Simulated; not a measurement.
# Current across vacuum gaps: Nb(100) / 4.75 Å vacuum / Nb(100) and others, part 2 of 2

Aim: how fast does the conductance fall with the vacuum gap, starting from Nb(100) / 4.75 Å vacuum / Nb(100)?

unnamed code; plane-wave DFT, PBE, PAW files; density and current solved under bias between two reservoirs (Landauer), atoms on ideal sites; PAW set soft_1.

So far, I/V at the lowest positive bias, per cell (G₀): step 2 (gap of 4.75 Å) 0.220; step 3 (another cell, gap 6.5 A, plane to plane) 0.0426.

## 4. The sweep at 3.25 Å, gap 3.25 A, plane to plane

The electrodes are moved to 3.25 Å; the physical settings stay.

The cell differs from the one that the last finished run ended in (c 66.788 → 63.538 Å).

input.yaml reads:

```yaml
crystal:
  lattice:
    - [3.3063, 0.0, 0.0]
    - [0.0, 3.3063, 0.0]
    - [0.0, 0.0, 63.5382]
  atoms:
    - { symbol: Nb, position: [0.0, 0.0, 0.110169945] }
    - { symbol: Nb, position: [0.5, 0.5, 0.1361881514] }
    - { symbol: Nb, position: [0.0, 0.0, 0.1622063578] }
    - { symbol: Nb, position: [0.5, 0.5, 0.1882245641] }
    - { symbol: Nb, position: [0.0, 0.0, 0.2142427705] }
    - { symbol: Nb, position: [0.5, 0.5, 0.2402609769] }
    - { symbol: Nb, position: [0.0, 0.0, 0.2662791832] }
    - { symbol: Nb, position: [0.5, 0.5, 0.2922973896] }
    - { symbol: Nb, position: [0.0, 0.0, 0.318315596] }
    - { symbol: Nb, position: [0.5, 0.5, 0.3443338023] }
    - { symbol: Nb, position: [0.0, 0.0, 0.3703520087] }
    - { symbol: Nb, position: [0.5, 0.5, 0.3963702151] }
    - { symbol: Nb, position: [0.0, 0.0, 0.4223884215] }
    - { symbol: Nb, position: [0.5, 0.5, 0.4484066278] }
    - { symbol: Nb, position: [0.0, 0.0, 0.4744248342] }
    - { symbol: Nb, position: [0.0, 0.0, 0.5255751658] }
    - { symbol: Nb, position: [0.5, 0.5, 0.5515933722] }
    - { symbol: Nb, position: [0.0, 0.0, 0.5776115785] }
    - { symbol: Nb, position: [0.5, 0.5, 0.6036297849] }
    - { symbol: Nb, position: [0.0, 0.0, 0.6296479913] }
    - { symbol: Nb, position: [0.5, 0.5, 0.6556661977] }
    - { symbol: Nb, position: [0.0, 0.0, 0.681684404] }
    - { symbol: Nb, position: [0.5, 0.5, 0.7077026104] }
    - { symbol: Nb, position: [0.0, 0.0, 0.7337208168] }
    - { symbol: Nb, position: [0.5, 0.5, 0.7597390231] }
    - { symbol: Nb, position: [0.0, 0.0, 0.7857572295] }
    - { symbol: Nb, position: [0.5, 0.5, 0.8117754359] }
    - { symbol: Nb, position: [0.0, 0.0, 0.8377936422] }
    - { symbol: Nb, position: [0.5, 0.5, 0.8638118486] }
    - { symbol: Nb, position: [0.0, 0.0, 0.889830055] }
kpoints:
  mp_grid: { grid: [6, 6, 1] }
hamiltonian:
  xc: pbe
  pseudopotentials: { kind: paw, paw: { folder: soft_1 } }
scf:
  occupations: { method: fermi_dirac, width: 0.1 }
  max_iter: 80
output:
  current_voltage:
    leads: [[6, 8], [21, 23]]
    bias: [0.6]
    kmesh: [14, 14]
    de: 0.036
    electrode_ends: [14, 15]
  write_potential: true
  write_density: true
  volumetric_format: npy
```

On the command line:

```
$ dft run input.yaml --threads 4 --pin off --max-ram 15360MiB --backend cpu --events-out ev --progress --plain --runs-dir out
```

Numbers of over 12 decimals in the logs are rounded to 6 here.

The log of the run:

```text
[...]
Crystal: 30 atoms, lattice volume = 694.575 Å³
Basis set: ecut = 420 eV, 13733 PW (Γ)
Bands: 234, of which v1, the nominal top of the filled ones, is band 195 counted from 1 (194 counted from 0)
Symmetry: 16 space group operations
[...]
k-points: 10 of 36
[...]
k-point 2: bands = [... 191 lower, 13.3264, 13.3707, 13.3759, 13.3877, 13.3954, 13.4530, 13.5300, 13.5497, ... 35 higher]
  k-point 9: bands = [... 191 lower, 13.3086, 13.4209, 13.4209, 13.8645, 13.8645, 13.9912, 13.9912, 14.2295, ... 35 higher]
--- Current–voltage curve ---
[...]
electrodes : end at 30.14 and 33.39 Å
  density    : 391 bands, filled at a thermal energy of 1.000e-1 eV; current at 300 K
[...]
At 0 V the conductance is 6.1523e-5 S, 5.6279e14 S/m².
[key lines of the parts left out:]
SCF converged after 12 iterations
Free energy (F): -136564.258434 eV
Fermi energy:    13.167922 eV
```

Run time: 15 min. Hardware: 4 threads of Arm Neoverse V1, shared host; peak memory 7.2 GiB.

This step gave:

```yaml
free_energy: -136564.2584 eV
energy_at_zero_smearing: -136563.5943 eV
fermi_energy: 13.17 eV
conductance_at_0_v: 5.63e14 S/m²
conductance_at_0_v_per_cell: 0.7940 G₀
current_at_0p6_v: 2.59e-5 A
voltage_drop_at_0p6_v: 0.4532 V
i_v_at_the_lowest_positive_bias_per_cell: 0.5578 G₀
```

Cell area 10.932 Å². Table of current through one cell, I by bias:

```
bias (V)  current through one cell, I (μA)
   0.000                                 0
   0.600                              25.9
```

I/V at 0.6 V is 0.5578 G0 per cell, against 0.04264 at 6.5 Å. The conductance at 0 V is 1.4 times that: the 0 V transmission averaged over ±0.3 eV is 0.76; the step from there to 0.56 is the change of the transmission under bias.

By hand for the two widest gaps: β = ln(0.220/0.0426) / (6.5 − 4.75) Å = 0.939 Å⁻¹, and ħ²β²/8m = 0.9525 eV Å² × β² = 0.839 eV.

## 5. The ladder

Times are for 4 threads of Arm Neoverse V1, shared host. The series side by side:

| no. | gap (A, plane to plane) | I/V at the lowest positive bias, per cell (G₀) | current at 0.6 V (A) | time | memory (GiB) |
| --- | --- | --- | --- | --- | --- |
| 1 | 3.25 | 0.5578 | 2.59e-5 | 15 min | 7.2 |
| 2 | 4.75 | 0.2204 | 1.02e-5 | 17 min | 7.8 |
| 3 | 6.5 | 0.04264 | 1.98e-6 | 16 min | 7.6 |

The runs together. The transmission per spin at 0 V, zone mean by energy, zero at the Fermi level:

```
energy (eV)   3.25   4.75     6.5
     -0.288  0.921  0.246  0.0464
     -0.252  0.953  0.265  0.0518
     -0.216  0.928  0.274  0.0578
     -0.180  0.911  0.270  0.0461
     -0.144  0.918  0.276  0.0468
     -0.108  0.926  0.285  0.0492
     -0.072  0.886  0.294  0.0716
     -0.036  0.838  0.301  0.0741
      0.000  0.777  0.310  0.0771
      0.036  0.760  0.337  0.0794
      0.072  0.732  0.366  0.0814
      0.108  0.667  0.415  0.0792
      0.144  0.630  0.380  0.0788
      0.180  0.606  0.379   0.104
      0.216  0.530  0.396   0.150
      0.252  0.494  0.369  0.0724
      0.288  0.488  0.373   0.118
```

## 6. What came out

* I/V at 0.6 V, gap 3.25 Å: 0.5578 G0 per cell
* I/V at 0.6 V, gap 4.75 Å: 0.2204 G0 per cell
* I/V at 0.6 V, gap 6.5 Å: 0.04264 G0 per cell
* decay constant β over all gaps: 0.795 Å⁻¹
* decay constant β between the two widest gaps: 0.939 Å⁻¹
* apparent barrier ħ²β²/8m from the widest gaps: 0.839 eV

**Reading.** Between the two widest gaps the current (at 0.6 V) falls by a factor of 2.6 per ångström (β = 0.94 Å⁻¹), an apparent barrier of 0.84 eV. The gaps are counted from plane to plane of nuclei. Over all gaps β is 0.80 Å⁻¹, lower, since the current saturates towards contact (0.56 G0 per cell at 3.25 Å). That is far under a work function; overlap of the surface potentials can't be assumed to explain it, and resonant states of the two faces may carry the current. The conductance at 0 V is 1.4 times I/V at 3.25 Å, 1.4 times I/V at 4.75 Å and 1.8 times I/V at 6.5 Å. At 6.5 Å the 0 V transmission averaged over ±0.3 eV is 0.076; the step from there to 0.043 is the change of the transmission under bias. The decay is taken from the current. At 0.6 V the share of the bias that falls between the cuts in the two leads rises from 76 % at 3.25 Å to 98.7 % at 6.5 Å. On every other k-point the current at 6.5 Å differs by up to 29 % (at 0.6 V), so the mesh isn't converged.

[Logs are printed without paths, hosts, clocks, repeated set-up lines and the standing remarks that a program may print on its own settings, such as how far it seeks lower states.]

[Hosts, paths, dates, database ids (printed as entryN), source tags and the programs' standing remarks are cut or masked in the printed files.]
